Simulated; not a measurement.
# Simulated STM of Fe(100)-(2x1)-Ce surface alloy

What would an STM show on Fe(100)-(2x1)-Ce surface alloy at several biases?

Main program and level: unnamed code; plane-wave DFT, PBE-D3(BJ), built-in PAW, in the first sound run; inputs show where later runs differ.

In doubt: a part-filled 4f shell, where there is one, can sit in one of many states, so energies may not be the lowest and differences between runs may mislead.

**1. The structure**

The cell holds 10 atoms: 9 Fe and 1 Ce. Cell: a = 5.740 Å, b = 2.870 Å, c = 24.192 Å, α = 90.0°, β = 90.0°, γ = 90.0°. Vacuum lies along c.

**2. Relaxation**

The structure is relaxed first, because levels and dipoles at a surface follow the positions of the outer atoms.

File input.yaml:

```yaml
crystal:
  lattice:
    - [5.74, 0.0, 0.0]
    - [0.0, 2.87, 0.0]
    - [0.0, 0.0, 24.192]
  atoms:
    - { symbol: Fe, position: [0.0, 0.0, 0.3513558201], spin: 2.5 }
    - { symbol: Fe, position: [0.5, 0.0, 0.3513558201], spin: 2.5 }
    - { symbol: Fe, position: [0.25, 0.5, 0.4106729497], spin: 2.5 }
    - { symbol: Fe, position: [0.75, 0.5, 0.4106729497], spin: 2.5 }
    - { symbol: Fe, position: [0.0, 0.0, 0.4699900794], spin: 2.5 }
    - { symbol: Fe, position: [0.5, 0.0, 0.4699900794], spin: 2.5 }
    - { symbol: Fe, position: [0.25, 0.5, 0.529307209], spin: 2.5 }
    - { symbol: Fe, position: [0.75, 0.5, 0.529307209], spin: 2.5 }
    - { symbol: Fe, position: [0.0, 0.0, 0.5886243386], spin: 2.5 }
    - { symbol: Ce, position: [0.5, 0.0, 0.6486441799] }
magnetization:
  spin_polarized: true
kpoints:
  mp_grid: { grid: [5, 10, 1] }
hamiltonian:
  xc: pbe
  dispersion: d3bj
scf:
  occupations: { method: fermi_dirac, width: 0.1 }
  convergence: { dr2_threshold: 1.0e-08 }
efield:
  axis: 3
  dipole_correction: true
  ramp_position: 0.97
  ramp_width: 0.06
relax:
  f_tol: 0.015
  max_steps: 90
  constraints: [{ sites: [0, 1, 2, 3] }]
output:
  write_potential: true
  write_density: true
  volumetric_format: npy
```

Command:

```console
$ dft run input.yaml --threads 4 --pin off --max-ram 6144MiB --backend cpu --events-out ev --progress --plain --runs-dir out
```

Numbers of over 12 decimals in the logs are rounded to 6 here.

The log of the run:

```text
Engine: dft, aarch64-unknown-linux-gnu
Pseudopotentials: kind: paw
Pseudopotential: Fe, paw, valence charge 16, recommended cutoff 420 eV (normal), Fe.paw
Pseudopotential: Ce, paw, valence charge 12, recommended cutoff 420 eV (normal), Ce.paw
Functional definition: PBE
  parameter kappa = 0.804
  parameter beta = 0.066725
  exchange = pbe_x(kappa = kappa, mu = beta*pi^2/3)
  correlation = pbe_c(beta = beta)
Crystal: 10 atoms, lattice volume = 398.534 Å³
Basis set: ecut = 420 eV, 7807 PW (Γ), exchange–correlation on 80×40×324 points (8 copies of the dense FFT grid, shifted against one another)
Bands: 108, of which v1, the nominal top of the filled ones, is band 78 counted from 1 (77 counted from 0)
Symmetry: 4 space group operations
k-points: 18 of 50
Non-local potential: Fe, projectors of the file, l = 0: 3, l = 1: 2, l = 2: 3, l = 3: 1
Non-local potential: Ce, projectors of the file, l = 0: 3, l = 1: 2, l = 2: 2, l = 3: 3
PAW form: soft (Blöchl's): semilocal exchange-correlation on the pseudo side does not see the compensation charge
PAW one-centre angular grid: Fe, 590 points (default); XC on 64 Gauss nodes
PAW one-centre angular grid: Ce, 590 points (default); XC on 64 Gauss nodes
Initial density: superposition of atomic densities (neutral atoms: chi_scale 0, normalization atom)
Starting moments: Σ|m| = 22.5 μB on 9 of 10 sites
Initial wavefunctions: pseudopotential atomic-orbital guess
Functional: x = pbe(κ = 0.804, μ = 0.219515), c = pbe(β = 0.066725)
SCF iter   1: F=—  HF=-46896.017300 eV  |F-HF|=—  |Δ(HF+E_count)|=         —  Δρ=3.76e-2 (↑2.06e-2 ↓3.76e-2)  dr2=2.90e1  dr2_m=2.05e0  M=21.651 μB ∫|m|=23.331 μB  β_m=1.00  ethr=3.10e-3  p=-0.000 e·Å  D=-6.31e-7 V/Å  ΔV_dip=0.00 eV  dr2_dipole=1.63e-1  V_vac-E_F(+/−)=7.29/7.29 eV  ⟨swp⟩=9.2  Hψ=18737  notcnv=0  defer=19
Mixer restart at iter 1: flushing history
efield: sawtooth ramp at fractional position 0.9700 (set: `efield.ramp_position`, or a place that a band, a saddle search or an elastic batch's reference lends), width 0.0600; the density the first Hamiltonian is built on has a dipole p = -0.000 e·Å; the dipole correction subtracts the counter field D = -6.31e-7 V/Å, which shifts the + side's vacuum level by +0.00 eV against the − side's; the planar-averaged density in the ramp window peaks in size at 4.9e-6 e/Å³
preconditioner: auto → LDOS  [metal: Δε(μ)=0.021 eV  Ē_g=5.365 eV  σ=0.100 eV  W_gap=0.05  n_scr=74 (ndim 8)  ℏωp=16.8 eV  f_vac=0.560  D(μ)=17.42/eV (n_scr^D=154)]
spin=Collinear: LDOS preconditioning applied to the charge; magnetization (m = ρ↑ − ρ↓) channel mixes plain (no charge-response kernel on spin).
SCF iter   2: F=—  HF=-46893.516602 eV  |F-HF|=—  |Δ(HF+E_count)|=    2.50e0  Δρ=1.20e-2 (↑1.20e-2 ↓1.19e-2)  dr2=6.48e0  dr2_m=2.21e-1  M=21.667 μB ∫|m|=24.365 μB  β_m=0.38  ethr=3.10e-3  p=0.036 e·Å  D=1.64e-2 V/Å  ΔV_dip=-0.40 eV  dr2_dipole=7.54e-2  V_vac-E_F(+/−)=5.39/5.79 eV  ⟨swp⟩=3.0  Hψ=6944  notcnv=0  defer=66
density mixer auto → msr1: a metal under ldos (density of states about μ 3.43 of a free-electron gas's, 74 screened modes)
SCF iter   3: F=—  HF=-46895.758489 eV  |F-HF|=—  |Δ(HF+E_count)|=    2.24e0  Δρ=6.90e-3 (↑6.90e-3 ↓6.04e-3)  dr2=9.54e-1  dr2_m=5.75e-2  M=21.498 μB ∫|m|=24.967 μB  β_m=0.49  ethr=3.10e-3  p=0.078 e·Å  D=3.52e-2 V/Å  ΔV_dip=-0.85 eV  dr2_dipole=3.33e-2  V_vac-E_F(+/−)=3.70/4.56 eV  ⟨swp⟩=3.2  Hψ=5954  notcnv=0  defer=62
SCF iter   4: F=—  HF=-46897.151287 eV  |F-HF|=—  |Δ(HF+E_count)|=    1.39e0  Δρ=5.12e-3 (↑5.12e-3 ↓4.26e-3)  dr2=2.58e-1  dr2_m=4.40e-2  M=21.574 μB ∫|m|=25.600 μB  β_m=0.59  ethr=6.11e-4  p=0.120 e·Å  D=5.46e-2 V/Å  ΔV_dip=-1.32 eV  dr2_dipole=3.98e-2  V_vac-E_F(+/−)=2.69/4.01 eV  ⟨swp⟩=4.1  Hψ=7003  notcnv=0  defer=50
SCF iter   5: F=—  HF=-46897.570265 eV  |F-HF|=—  |Δ(HF+E_count)|=         —  Δρ=5.18e-3 (↑5.10e-3 ↓5.18e-3)  dr2=3.75e-2  dr2_m=8.78e-2  M=21.922 μB ∫|m|=26.346 μB  β_m=0.59  ethr=1.65e-4  p=0.134 e·Å  D=6.07e-2 V/Å  ΔV_dip=-1.47 eV  dr2_dipole=1.16e-2  V_vac-E_F(+/−)=2.45/3.91 eV  ⟨swp⟩=3.2  Hψ=7236  notcnv=0  defer=48
SCF iter   6: F=—  HF=-46897.600392 eV  |F-HF|=—  |Δ(HF+E_count)|=   3.01e-2  Δρ=3.11e-3 (↑3.11e-3 ↓2.40e-3)  dr2=1.62e-2  dr2_m=2.37e-2  M=21.822 μB ∫|m|=26.550 μB  β_m=0.79  ethr=2.40e-5  p=0.135 e·Å  D=6.11e-2 V/Å  ΔV_dip=-1.48 eV  dr2_dipole=4.82e-8  V_vac-E_F(+/−)=2.36/3.84 eV  ⟨swp⟩=2.1  Hψ=6352  notcnv=0  defer=48
SCF iter   7: F=—  HF=-46897.624498 eV  |F-HF|=—  |Δ(HF+E_count)|=   2.41e-2  Δρ=1.34e-3 (↑1.03e-3 ↓1.34e-3)  dr2=8.12e-3  dr2_m=3.29e-3  M=21.711 μB ∫|m|=26.748 μB  β_m=0.86  ethr=1.04e-5  p=0.126 e·Å  D=5.71e-2 V/Å  ΔV_dip=-1.38 eV  dr2_dipole=9.07e-4  V_vac-E_F(+/−)=2.48/3.87 eV  ⟨swp⟩=2.5  Hψ=6843  notcnv=0  defer=48
SCF iter   8: F=—  HF=-46897.629978 eV  |F-HF|=—  |Δ(HF+E_count)|=   5.48e-3  Δρ=7.77e-4 (↑7.77e-4 ↓4.57e-4)  dr2=3.61e-3  dr2_m=7.33e-4  M=21.634 μB ∫|m|=26.862 μB  β_m=0.91  ethr=5.20e-6  p=0.122 e·Å  D=5.56e-2 V/Å  ΔV_dip=-1.34 eV  dr2_dipole=2.87e-4  V_vac-E_F(+/−)=2.52/3.87 eV  ⟨swp⟩=2.4  Hψ=7286  notcnv=0  defer=48
SCF iter   9: F=—  HF=-46897.631954 eV  |F-HF|=—  |Δ(HF+E_count)|=   1.98e-3  Δρ=7.77e-4 (↑7.77e-4 ↓3.66e-4)  dr2=6.78e-3  dr2_m=3.59e-4  M=21.595 μB ∫|m|=26.905 μB  β_m=0.73  ethr=2.31e-6  p=0.121 e·Å  D=5.51e-2 V/Å  ΔV_dip=-1.33 eV  dr2_dipole=1.35e-3  V_vac-E_F(+/−)=2.54/3.88 eV  ⟨swp⟩=2.4  Hψ=7497  notcnv=0  defer=48
SCF iter  10: F=—  HF=-46897.631329 eV  |F-HF|=—  |Δ(HF+E_count)|=   6.26e-4  Δρ=1.61e-4 (↑1.61e-4 ↓1.33e-4)  dr2=4.09e-4  dr2_m=5.37e-5  M=21.572 μB ∫|m|=26.934 μB  β_m=0.74  ethr=2.31e-6  p=0.120 e·Å  D=5.47e-2 V/Å  ΔV_dip=-1.32 eV  dr2_dipole=8.75e-5  V_vac-E_F(+/−)=2.56/3.89 eV  ⟨swp⟩=2.3  Hψ=6489  notcnv=0  defer=48
SCF iter  11: F=—  HF=-46897.631476 eV  |F-HF|=—  |Δ(HF+E_count)|=   1.48e-4  Δρ=1.67e-4 (↑1.67e-4 ↓1.04e-4)  dr2=2.07e-4  dr2_m=2.33e-5  M=21.567 μB ∫|m|=26.941 μB  β_m=0.65  ethr=2.62e-7  p=0.120 e·Å  D=5.44e-2 V/Å  ΔV_dip=-1.32 eV  dr2_dipole=2.59e-5  V_vac-E_F(+/−)=2.57/3.89 eV  ⟨swp⟩=2.3  Hψ=6022  notcnv=0  defer=48
SCF iter  12: F=—  HF=-46897.631525 eV  |F-HF|=—  |Δ(HF+E_count)|=   4.89e-5  Δρ=6.76e-5 (↑6.76e-5 ↓4.77e-5)  dr2=6.31e-5  dr2_m=6.69e-6  M=21.556 μB ∫|m|=26.946 μB  β_m=0.72  ethr=1.33e-7  p=0.119 e·Å  D=5.42e-2 V/Å  ΔV_dip=-1.31 eV  dr2_dipole=1.50e-5  V_vac-E_F(+/−)=2.58/3.89 eV  ⟨swp⟩=2.1  Hψ=5772  notcnv=0  defer=48
[...]
SCF iter   2: F=—  HF=-46898.831933 eV  |F-HF|=—  |Δ(HF+E_count)|=   4.79e-5  Δρ=2.02e-5 (↑1.99e-5 ↓2.02e-5)  dr2=1.17e-5  dr2_m=1.17e-7  M=20.951 μB ∫|m|=24.762 μB  β_m=0.34  ethr=2.68e-8  p=0.080 e·Å  D=3.62e-2 V/Å  ΔV_dip=-0.88 eV  dr2_dipole=3.56e-6  V_vac-E_F(+/−)=2.98/3.85 eV  ⟨swp⟩=1.9  Hψ=5255  notcnv=0  defer=62
density mixer auto → msr1: a metal under ldos (density of states about μ 2.89 of a free-electron gas's, 74 screened modes)
SCF iter   3: F=—  HF=-46898.831932 eV  |F-HF|=—  |Δ(HF+E_count)|=   1.02e-6  Δρ=1.90e-5 (↑1.90e-5 ↓1.01e-5)  dr2=1.86e-6  dr2_m=5.24e-7  M=20.951 μB ∫|m|=24.762 μB  β_m=0.60  ethr=7.52e-9  p=0.080 e·Å  D=3.62e-2 V/Å  ΔV_dip=-0.88 eV  dr2_dipole=5.99e-7  V_vac-E_F(+/−)=2.98/3.85 eV  ⟨swp⟩=2.0  Hψ=4940  notcnv=0  defer=62
SCF iter   4: F=—  HF=-46898.831934 eV  |F-HF|=—  |Δ(HF+E_count)|=   1.30e-6  Δρ=6.52e-6 (↑6.52e-6 ↓4.41e-6)  dr2=4.07e-7  dr2_m=4.86e-8  M=20.951 μB ∫|m|=24.762 μB  β_m=0.57  ethr=1.19e-9  p=0.080 e·Å  D=3.62e-2 V/Å  ΔV_dip=-0.88 eV  dr2_dipole=1.46e-9  V_vac-E_F(+/−)=2.98/3.85 eV  ⟨swp⟩=2.0  Hψ=5559  notcnv=0  defer=62
SCF iter   5: F=—  HF=-46898.831934 eV  |F-HF|=—  |Δ(HF+E_count)|=   1.80e-7  Δρ=4.44e-6 (↑4.44e-6 ↓2.12e-6)  dr2=5.90e-8  dr2_m=2.54e-8  M=20.951 μB ∫|m|=24.762 μB  β_m=0.57  ethr=2.61e-10  p=0.080 e·Å  D=3.62e-2 V/Å  ΔV_dip=-0.88 eV  dr2_dipole=2.16e-9  V_vac-E_F(+/−)=2.98/3.85 eV  ⟨swp⟩=2.3  Hψ=6509  notcnv=0  defer=62
SCF iter   6: F=—  HF=-46898.831934 eV  |F-HF|=—  |Δ(HF+E_count)|=   4.42e-8  Δρ=2.43e-6 (↑2.43e-6 ↓1.14e-6)  dr2=1.98e-8  dr2_m=9.48e-9  M=20.951 μB ∫|m|=24.762 μB  β_m=0.57  ethr=3.78e-11  p=0.080 e·Å  D=3.62e-2 V/Å  ΔV_dip=-0.88 eV  dr2_dipole=2.52e-10  V_vac-E_F(+/−)=2.98/3.85 eV  ⟨swp⟩=3.5  Hψ=8353  notcnv=0  defer=62
SCF iter   7: F=—  HF=-46898.831934 eV  |F-HF|=—  |Δ(HF+E_count)|=   1.34e-8  Δρ=7.94e-7 (↑7.94e-7 ↓6.56e-7)  dr2=2.53e-9  dr2_m=1.60e-9  M=20.951 μB ∫|m|=24.762 μB  β_m=0.69  ethr=1.27e-11  p=0.080 e·Å  D=3.62e-2 V/Å  ΔV_dip=-0.88 eV  dr2_dipole=5.06e-11  V_vac-E_F(+/−)=2.98/3.85 eV  ⟨swp⟩=2.1  Hψ=5592  notcnv=0  defer=62
SCF iter   8: F=-46898.831934 eV  HF=-46898.831934 eV  |F-HF|=4.34e-9  |Δ(HF+E_count)|=   5.93e-9  Δρ=8.74e-7 (↑4.49e-7 ↓8.74e-7)  dr2=5.17e-9  dr2_m=7.55e-10  M=20.951 μB ∫|m|=24.762 μB  ethr=1.62e-12  p=0.080 e·Å  D=3.62e-2 V/Å  ΔV_dip=-0.88 eV  dr2_dipole=2.01e-10  V_vac-E_F(+/−)=2.98/3.85 eV  ⟨swp⟩=6.0  Hψ=23884  notcnv=0
WARN: dispersion: an atom stands within reach of a switch of its C6 between two reference coordination numbers of its element: through that C6 alone, e_disp changes by 0.025 eV or more while the distances to its neighbours run over a stretch of 0.05 Å that contains this geometry (sites counted from 0 in the run's list of atoms or, in a supercell that it derives, in that cell's: here a list of 10) — site 0 (Fe): coordination number 5.341 (about 4.85 to 5.83 with every neighbour 0.05 Å farther or nearer), switch near 5.393 between the references 1.648 (weight 0.96) and 9.138 (weight 0.04), e_disp changing by some 0.15 eV; [rest of the remark cut]
SCF 11 converged in 8 iterations: F = -46898.831934 eV  dr2 = 5.17e-9
relax step  11: F+E_penalty+E_count = -46898.83193385 eV  Δ(F+E_penalty+E_count) = -5.364e-5 eV  max|allowed force component| = 1.287e-2 eV/Å  Δτ_max = 0.0016 Å  (8 SCF iters, accepted)
NSCF: frozen V_eff on 18 k-points
the band table was solved once a step of the walk had ended and its energy, with any forces and stress, was formed, with the checks that follow a solve (17626 applications of the Hamiltonian). They found nothing against the state; the energy, forces and stress were not computed again (output.eigenvalues in the input reference)
WARN: The output density's exchange-correlation potential varies sharply where the density is thin. Do not read a vacuum level from v_tot or v_xc, or from such a field of the output density. On a cell that repeats whose density bears no net charge and no dipole along the vacuum's axis use v_es (v_loc + v_h of the components); under efield.dipole_correction with no amplitude use v_es + v_field, which holds any externa [...]
SCF converged after 8 iterations
Magnetization: 20.9514 μB (88.4757 up, 67.5243 down)
Absolute magnetization: 24.7628 μB (∫|ρ↑−ρ↓|, with the PAW one-centre terms)
Spin contamination: 1.4526 ħ² per cell (⟨S²⟩ above its minimum at these occupations)
Per-site moments (μB) at R_I (Å): [(2.957271, 1.025266), (2.960340, 1.025266), (2.409157, 1.025266), (2.409157, 1.025266), (2.545630, 1.010914), (2.389162, 1.014755), (2.052871, 1.000702), (2.052871, 1.000702), (2.497516, 1.000702), (-0.963557, 1.153414)]
Free energy (F): -46898.831934 eV
Harris-Foulkes:  -46898.831934 eV  (|F-HF|=4.34e-9)
Internal energy: -46898.410346 eV  (E = F + TS)
E sigma→0 (E₀):  -46898.621140 eV
Entropy (-TS):   -0.421588 eV (-42.159 meV/atom)
Fermi energy:    3.668155 eV
Dipole field:    D = 0.036221 V/Å  (p = 0.079775 e·Å, saw-weighted, corrected)
Work function:   Φ+ = 2.9775 eV   Φ− = 3.8538 eV
Levels:          The Fermi level and band energies are counted from a zero that moves with the ramp; work functions are not
--- Per-component energies (eV) ---
  E_band       = -4183.507766
  E_kinetic    = 3513.388205
  E_local      = -288004.410752  (includes V_loc(G=0)·N_el)
  E_nonlocal   = 1950.230297
  E_hartree    = 141316.594905
  E_xc         = -1274.483978
  E_vxc        = -1600.866811  (∫ρ·V_xc dr)
  E_paw        = -17790.842182  (= ΣΔE_a)
  E_vpaw       = -2679.401763  (= ΣTr[D̂ρ^β])
  E_aug_tail   = 0.007490  (compensation charges beyond the density's cutoff)
  E_efield     = 0.001445  (sawtooth field / dipole correction)
  E_vefield    = 4.369809  (∫n·V_field dr)
  E_ewald      = 113394.031334
  E_disp       = -2.927110  (pairwise vdW)
  E_smearing   = -0.421588  (= −TS)
  E_closure    = -0.000000  (closes the sum)
  Σ components = -46898.831934   (vs F -46898.831934, Δ=0.00e0)
--- Forces (eV/Å), atoms counted from 1 ---
  atom   1  Fe     0.00000000     0.00000000    -0.61803449
  atom   2  Fe     0.00000000     0.00000000    -0.14628023
  atom   3  Fe     0.22291981     0.00000000     0.38292908
  atom   4  Fe    -0.22291981     0.00000000     0.38292908
  atom   5  Fe     0.00000000     0.00000000     0.01258453
  atom   6  Fe     0.00000000     0.00000000    -0.00836852
  atom   7  Fe    -0.01287047     0.00000000    -0.00852446
  atom   8  Fe     0.01287047     0.00000000    -0.00852446
  atom   9  Fe     0.00000000     0.00000000     0.01017215
  atom  10  Ce     0.00000000     0.00000000     0.00109019
  max |Σ_I F_I| component: 2.71e-5 eV/Å
--- Band table (eV; the first three rows and the last of 36) ---
  k-point 0 ↑: bands = [... 74 lower, 2.1458, 2.1659, 2.2287, 2.3769, 2.4032, 2.6068, 2.6719, 2.7087, ... 26 higher]
  k-point 1 ↑: bands = [... 74 lower, 2.2074, 2.3139, 2.3355, 2.3997, 2.4171, 2.5954, 2.6151, 2.6621, ... 26 higher]
  k-point 2 ↑: bands = [... 74 lower, 2.2604, 2.2970, 2.3493, 2.3986, 2.4609, 2.5190, 2.6041, 2.6239, ... 26 higher]
  k-point 17 ↓: bands = [... 74 lower, 4.3812, 4.5760, 4.6484, 4.6498, 4.6870, 4.7302, 4.8172, 4.9526, ... 26 higher]
--- Relaxed structure (11 steps of the walk, 11 accepted, 0 SCFs on fresh bases) ---
  F+E_penalty+E_count = -46898.83193385 eV   max|allowed force component| = 1.287e-2 eV/Å
  atoms:
    - { symbol: Fe, position: [0.0, 0.0, 0.3513558201] }
    - { symbol: Fe, position: [0.5, 0.0, 0.3513558201] }
    - { symbol: Fe, position: [0.25, 0.5, 0.410673] }
    - { symbol: Fe, position: [0.750000, 0.5, 0.410673] }
    - { symbol: Fe, position: [0.0, 0.0, 0.471237] }
    - { symbol: Fe, position: [0.5, 0.0, 0.471517] }
    - { symbol: Fe, position: [0.248046, 0.5, 0.528508] }
    - { symbol: Fe, position: [0.751954, 0.5, 0.528508] }
    - { symbol: Fe, position: [0.0, 0.0, 0.583948] }
    - { symbol: Ce, position: [0.5, 0.0, 0.607671] }
```

Elapsed: 15 min, on 4 threads of Arm Neoverse V1, shared host; peak memory 2.3 GiB.

The steps of the relaxation:

```
step  energy less that of the first step (eV)  largest force component (eV/Å)
   1                                   0.0000                          2.5155
   2                                  -0.4494                          1.5481
   3                                  -0.7431                          1.2769
   4                                  -0.9723                          0.8476
   5                                  -1.1332                          0.4424
   6                                  -1.1420                          2.5879
   7                                  -1.1944                          0.3404
   8                                  -1.1980                          0.2008
   9                                  -1.1998                          0.2065
  10                                  -1.2003                          0.0383
  11                                  -1.2004                          0.0129
```

The run keeps the 4 symmetry operations that it works with, so distortions that break them were not tested.

The atoms that moved most (Å):

```
atom      dx     dy      dz  length
Ce10   0.000  0.000  -0.991   0.991
 Fe9   0.000  0.000  -0.113   0.113
 Fe6   0.000  0.000   0.037   0.037
 Fe5   0.000  0.000   0.030   0.030
 Fe7  -0.011  0.000  -0.019   0.022
 Fe8   0.011  0.000  -0.019   0.022
```

The relaxed structure:

```cif
data_structure
_symmetry_space_group_name_H-M 'P 1'
_symmetry_Int_Tables_number 1
_cell_length_a 5.7400
_cell_length_b 2.8700
_cell_length_c 24.1920
_cell_angle_alpha 90.000
_cell_angle_beta 90.000
_cell_angle_gamma 90.000
_cell_volume 398.53
loop_
_atom_site_label
_atom_site_type_symbol
_atom_site_fract_x
_atom_site_fract_y
_atom_site_fract_z
_atom_site_occupancy
Fe1 Fe 0.00000 0.00000 0.35136 1
Fe2 Fe 0.50000 0.00000 0.35136 1
Fe3 Fe 0.25000 0.50000 0.41067 1
Fe4 Fe 0.75000 0.50000 0.41067 1
Fe5 Fe 0.00000 0.00000 0.47124 1
Fe6 Fe 0.50000 0.00000 0.47152 1
Fe7 Fe 0.24805 0.50000 0.52851 1
Fe8 Fe 0.75195 0.50000 0.52851 1
Fe9 Fe 0.00000 0.00000 0.58395 1
Ce10 Ce 0.50000 0.00000 0.60767 1
```

This step gave:

```
energy at zero smearing        : -46898.6211 eV
total moment                   : 20.95 μB
work function, upper face      : 2.978 eV
work function, lower face      : 3.854 eV
dipole along the normal        : 0.07978 e·Å
step between the vacuum levels : -0.8763 eV
```

Site moment by atom:

```
atom  site moment (μB)
 Fe1              2.96
 Fe2              2.96
 Fe3              2.41
 Fe4              2.41
 Fe5              2.55
 Fe6              2.39
 Fe7              2.05
 Fe8              2.05
 Fe9              2.50
Ce10             -0.96
```

The relaxation took 11 steps and lowered the energy by 1.2 eV; the largest force on the free atoms ends at 0.013 eV/Å.

The work function of the upper face is 2.98 eV.

[end of part 1 of 3]

[Logs are printed without paths, hosts, clocks, repeated set-up lines and the standing remarks that a program may print on its own settings, such as how far it seeks lower states.]

[Hosts, paths, dates, database ids (printed as entryN), source tags and the programs' standing remarks are cut or masked in the printed files.]
